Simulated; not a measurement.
## Na3P (model cell, started as anti-ReO3 type): phonon inputs changed

Aim: a phonon run on Na3P (model cell, started as anti-ReO3 type) at the usual settings, then tests of other inputs against it.

Program: an electronic-structure code. Level of theory: DFT PBEsol, scalar-relativistic, plane waves, PAW; PAW set soft_1. Results are calculated unless marked as measured.

Report form: the programs' logs are mostly left out.

The structure was built from a prototype and need not be the compound's stable phase.

**1. The structure**

The structure is cubic, space group Pm-3m (No. 221). Conventional cell: a = 5.462 Å, b = 5.462 Å, c = 5.462 Å, α = 90.00°, β = 90.00°, γ = 90.00°. Nearest to P lie 6 Na at 2.73 Å. Nearest to Na lie 2 P at 2.73 Å. Farther neighbours are not listed.

**2. Linear response at the zone centre**

The cell comes from relaxations at this level that are not shown. The zone centre comes first: it holds the modes that light can see, as far as symmetry allows. The response to a homogeneous field gives the Born charges and the dielectric tensor.

File input.yaml:

```yaml
crystal:
  lattice:
    - [5.4616866044, 0.0, 0.0]
    - [0.0, 5.4616866044, 0.0]
    - [0.0, 0.0, 5.4616866044]
  atoms:
    - { symbol: P, position: [0.0, 0.0, 0.0] }
    - { symbol: Na, position: [0.5, 0.0, 0.0] }
    - { symbol: Na, position: [0.0, 0.5, 0.0] }
    - { symbol: Na, position: [0.0, 0.0, 0.5] }
kpoints:
  mp_grid: { grid: [10, 10, 10] }
hamiltonian:
  xc: pbesol
  pseudopotentials: { kind: paw, paw: { folder: soft_1 }, xc_functional: pbe }
scf:
  occupations: { method: fixed }
output:
  eigenvalues: true
phonons:
  method: dfpt
  dielectric: true
  rigid_motions: translations
```

Launch:

```
dft run input.yaml --threads 4 --pin off --max-ram 10240MiB --backend cpu --events-out ev --progress --plain --runs-dir out
```

Run time: 1.9 min. Hardware: 4 threads of Arm Neoverse V2, shared host; peak memory 3.5 GiB.

This step gave:

```
gap on the k-mesh                                       : 0.3378 eV
volume per atom                                         : 40.73 Å³
sum-rule residual before enforcement                    : 5.84e-5 eV/Å²
miss of the charge sum rule                             : 0.001092 e
estimated error of the dielectric tensor                : 0.05468
estimated error of the Born charges                     : 0.02313 e
point group                                             : m-3m
highest optical mode at the zone centre (no LO-TO term) : 296.7 cm⁻¹
lowest optical zone-centre mode                         : 71.54 cm⁻¹
mean high-frequency dielectric constant                 : 5.796
largest Born charge (third of the trace)                : -1.940 e
mean static dielectric constant                         : 6.837
top of the zone-centre spectrum with the field          : 313.4 cm⁻¹
```

Without the LO-TO term. Patterns of degenerate modes are one choice out of their space. Modes at Γ, with each element's share of the kinetic energy:

| mode | frequency (cm⁻¹) | symmetry | P % | Na % |
| --- | --- | --- | --- | --- |
| 1 | 0.0 | acoustic | 31 | 69 |
| 2 | 0.0 | acoustic | 31 | 69 |
| 3 | 0.0 | acoustic | 31 | 69 |
| 4 | 71.5 | T2u | 0 | 100 |
| 5 | 71.5 | T2u | 0 | 100 |
| 6 | 71.5 | T2u | 0 | 100 |
| 7 | 111.8 | T1u | 28 | 72 |
| 8 | 111.8 | T1u | 28 | 72 |
| 9 | 111.8 | T1u | 28 | 72 |
| 10 | 296.7 | T1u | 41 | 59 |
| 11 | 296.7 | T1u | 41 | 59 |
| 12 | 296.7 | T1u | 41 | 59 |

Displacements in mode 6 (71.5 cm⁻¹), the largest set to 1:
```
P1   0.00  0.00  0.00
Na2  0.00  0.00  1.00
Na3  0.04  0.00 -1.00
Na4 -0.04  0.00  0.00
```

Displacements in mode 11 (296.7 cm⁻¹), the largest set to 1:
```
P1   0.00 -0.01 -0.72
Na2  0.00  0.00 -0.01
Na3  0.00  0.01 -0.01
Na4  0.00  0.00  1.00
```

Before it was imposed, the acoustic sum rule was missed by 5.8e-5 eV/Å² and the charge sum rule by 0.0011 e. Small misses are needed for a sound result but don't prove that mesh and cutoff are converged. The lowest optical mode is real, 71.5 cm⁻¹.

The log warns of the k mesh: “the force constants stand on the 10×10×10 k-mesh, whose period is 11.36 times the interband length at k = (0.0000, 0.0000, 0.0000), direct gap 0.512 eV, under 14: take them and everything formed from them as unconverged”.

**3. Phonons on a q mesh**

Stability and thermal properties need the whole zone. Linear response on a 2×2×2 q mesh gives force constants as far as a supercell of that size would, and the tensors from the zone-centre run are typed in so that the long-range dipole term is interpolated apart.

input.yaml, the sections that differ from step 2:

```yaml
phonons:
  method: dfpt
  qmesh: [2, 2, 2]
  temperatures: { t_max: 1000, t_step: 50 }
  qpath:
    path:
      - [[0.0, 0.0, 0.0], [0.0, 0.5, 0.0], [0.5, 0.5, 0.0], [0.0, 0.0, 0.0], [0.5, 0.5, 0.5], [0.0, 0.5, 0.0]]
      - [[0.5, 0.5, 0.5], [0.5, 0.5, 0.0]]
    npoints: 10
  non_analytic_term:
    high_frequency_dielectric_tensor: [[5.7959, 0.0, 0.0], [0.0, 5.7959, 0.0], [0.0, 0.0, 5.7959]]
    born_effective_charges:
      - { species: P, tensor: [[-1.9397, 0.0, 0.0], [0.0, -1.9397, 0.0], [0.0, 0.0, -1.9397]] }
      - { species: Na, tensor: [[1.3594, 0.0, 0.0], [0.0, 0.2902, 0.0], [0.0, 0.0, 0.2902]] }
      - { species: Na, tensor: [[0.2902, 0.0, 0.0], [0.0, 1.3594, 0.0], [0.0, 0.0, 0.2902]] }
      - { species: Na, tensor: [[0.2902, 0.0, 0.0], [0.0, 0.2902, 0.0], [0.0, 0.0, 1.3594]] }
    source: "zone-centre run at this cell"
# crystal, kpoints, hamiltonian, scf, output: as in step 2
```

Run time: 3.3 min. Hardware: 4 threads; peak memory 1.7 GiB.

This step gave:

```
sum-rule residual before enforcement                    : 3.76e-5 eV/Å²
lowest frequency on the path                            : 0 cm⁻¹
highest frequency on the path or at a solved wavevector : 313.4 cm⁻¹
mean frequency                                          : 142.2 cm⁻¹
Debye temperature (second moment)                       : 312 K
logarithmic mean frequency                              : 113.8 cm⁻¹
lowest mode on the q mesh (acoustic modes at Γ apart)   : 17.52 cm⁻¹
zero-point energy per atom                              : 26.45 meV
heat capacity at 300 K                                  : 23.68 J/(mol atoms K)
vibrational entropy at 300 K                            : 40.70 J/(mol atoms K)
```

Frequencies (cm⁻¹) solved at each irreducible wavevector; negative means imaginary. Frequencies by wavevector, by row:

```
q in reciprocal lattice units  star  mode 1  mode 2  mode 3  mode 4  mode 10  mode 11  mode 12
                        0 0 0     1       0       0       0    71.5    296.7    296.7    296.7
                     0 0 -0.5     3      30      30    77.2    77.7    243.8    295.9    295.9
                  0 -0.5 -0.5     3    19.4    59.8    77.6    77.6    226.1    248.2    295.3
               -0.5 -0.5 -0.5     1    17.5    17.5    17.5   132.1      226      226    252.5
```

Symmetry leaves 4 wavevectors to solve. The lowest mode among them, the acoustic zeros apart, lies at q = (-0.5, -0.5, -0.5) and is real, 17.5 cm⁻¹.

**4. Test: three SCF iterations**

The change under test: three SCF iterations. The ground state may not be reached. Against the base run the input also has no typed dielectric and Born tensors and no q mesh.

input.yaml, the sections that differ from step 3:

```yaml
scf:
  occupations: { method: fixed }
  max_iter: 3
phonons:
  method: dfpt
# crystal, kpoints, hamiltonian, output: as in step 3
```

It took 7.9 s on 4 threads; peak memory 0.74 GiB.

The program's message: “did not converge after 3 iterations: dr2 = 9.92e-2 (threshold 1.00e-10), under the density mixer `msr1`, which `scf.mixing.algorithm: auto` chose by the deck's other keys (type `scf.mixing.algorithm: …”

The fault put into the input: too few SCF iterations.

**5. Test: cold smearing 0.2 eV**

The change under test: cold smearing 0.2 eV. Against the base run the input also has no typed dielectric and Born tensors.

The program narrowed the width to 0.0511 eV.

input.yaml, the sections that differ from step 4:

```yaml
scf:
  occupations: { method: cold, width: 0.2 }
phonons:
  method: dfpt
  qmesh: [2, 2, 2]
  temperatures: { t_max: 1000, t_step: 50 }
  qpath:
    path:
      - [[0.0, 0.0, 0.0], [0.0, 0.5, 0.0], [0.5, 0.5, 0.0], [0.0, 0.0, 0.0], [0.5, 0.5, 0.5], [0.0, 0.5, 0.0]]
      - [[0.5, 0.5, 0.5], [0.5, 0.5, 0.0]]
    npoints: 10
# crystal, kpoints, hamiltonian, output: as in step 4
```

Elapsed: 4.4 min, on 4 threads; peak memory 2.4 GiB.

Numbers from this step:

```
sum-rule residual before enforcement    : 2.99e-5 eV/Å²
miss of the charge sum rule             : 2.61e-5 e
mean high-frequency dielectric constant : 5.797
```

Frequencies (cm⁻¹) solved at each irreducible wavevector; negative means imaginary. Frequencies by wavevector, by row:

(Unchanged from step 3.)

Without the LO-TO term. Patterns of degenerate modes are one choice out of their space. Modes at Γ, with each element's share of the kinetic energy:

(Unchanged from step 2.)

With cold smearing 0.2 eV the modes on the same q mesh, paired by rank, move by less than 0.1 cm⁻¹.

**6. Test: symmetry off**

The change under test: symmetry off. The result should not change, only the cost. Against the base run the input also has no typed dielectric and Born tensors and no q mesh.

input.yaml, the sections that differ from step 5:

```yaml
crystal:
  lattice:
    - [5.4616866044, 0.0, 0.0]
    - [0.0, 5.4616866044, 0.0]
    - [0.0, 0.0, 5.4616866044]
  atoms:
    - { symbol: P, position: [0.0, 0.0, 0.0] }
    - { symbol: Na, position: [0.5, 0.0, 0.0] }
    - { symbol: Na, position: [0.0, 0.5, 0.0] }
    - { symbol: Na, position: [0.0, 0.0, 0.5] }
  symmetry: { detect: false }
scf:
  occupations: { method: fixed }
phonons:
  method: dfpt
# kpoints, hamiltonian, output: as in step 5
```

It took 5.6 min on 4 threads; peak memory 4.2 GiB; 22 min of CPU time.

Numbers from this step:

| Quantity | Value |
| --- | --- |
| sum-rule residual before enforcement | 5.61e-5 eV/Å² |

Without the LO-TO term. Patterns of degenerate modes are one choice out of their space. Modes at Γ, with each element's share of the kinetic energy:

(Unchanged from step 2.)

With symmetry off the modes at Γ move by less than 0.1 cm⁻¹.

**7. Outcome**

```
highest optical mode at the zone centre (no LO-TO term), base                 : 297 cm⁻¹
lowest optical zone-centre mode, base                                         : 71.5 cm⁻¹
highest optical mode at the zone centre (no LO-TO term), cold smearing 0.2 eV : 297 cm⁻¹
lowest optical zone-centre mode, cold smearing 0.2 eV                         : 71.5 cm⁻¹
highest optical mode at the zone centre (no LO-TO term), symmetry off         : 297 cm⁻¹
lowest optical zone-centre mode, symmetry off                                 : 71.5 cm⁻¹
```

In words: With three SCF iterations the run did not converge: too few SCF iterations. With cold smearing 0.2 eV the modes on the same q mesh, paired by rank, move by less than 0.1 cm⁻¹. With symmetry off the modes at Γ move by less than 0.1 cm⁻¹. With the field response the log warns that the k mesh is coarse for the force constants too, so the frequencies may not be converged. In at least one run the field response is not settled by the k meshes in reach, so its dielectric tensor, Born charges and longitudinal modes are rough. The PAW files were made for PBE and serve the other functionals too. The starting cell was built on a prototype and not taken from a measurement, so the phase need not exist. These are harmonic frequencies at zero temperature: anharmonic shifts, linewidths and thermal expansion are left out.

[Logs are printed without paths, hosts, clocks, repeated set-up lines and the standing remarks that a program may print on its own settings, such as how far it seeks lower states.]

[Hosts, paths, dates, database ids (printed as entryN), source tags and the programs' standing remarks are cut or masked in the printed files.]
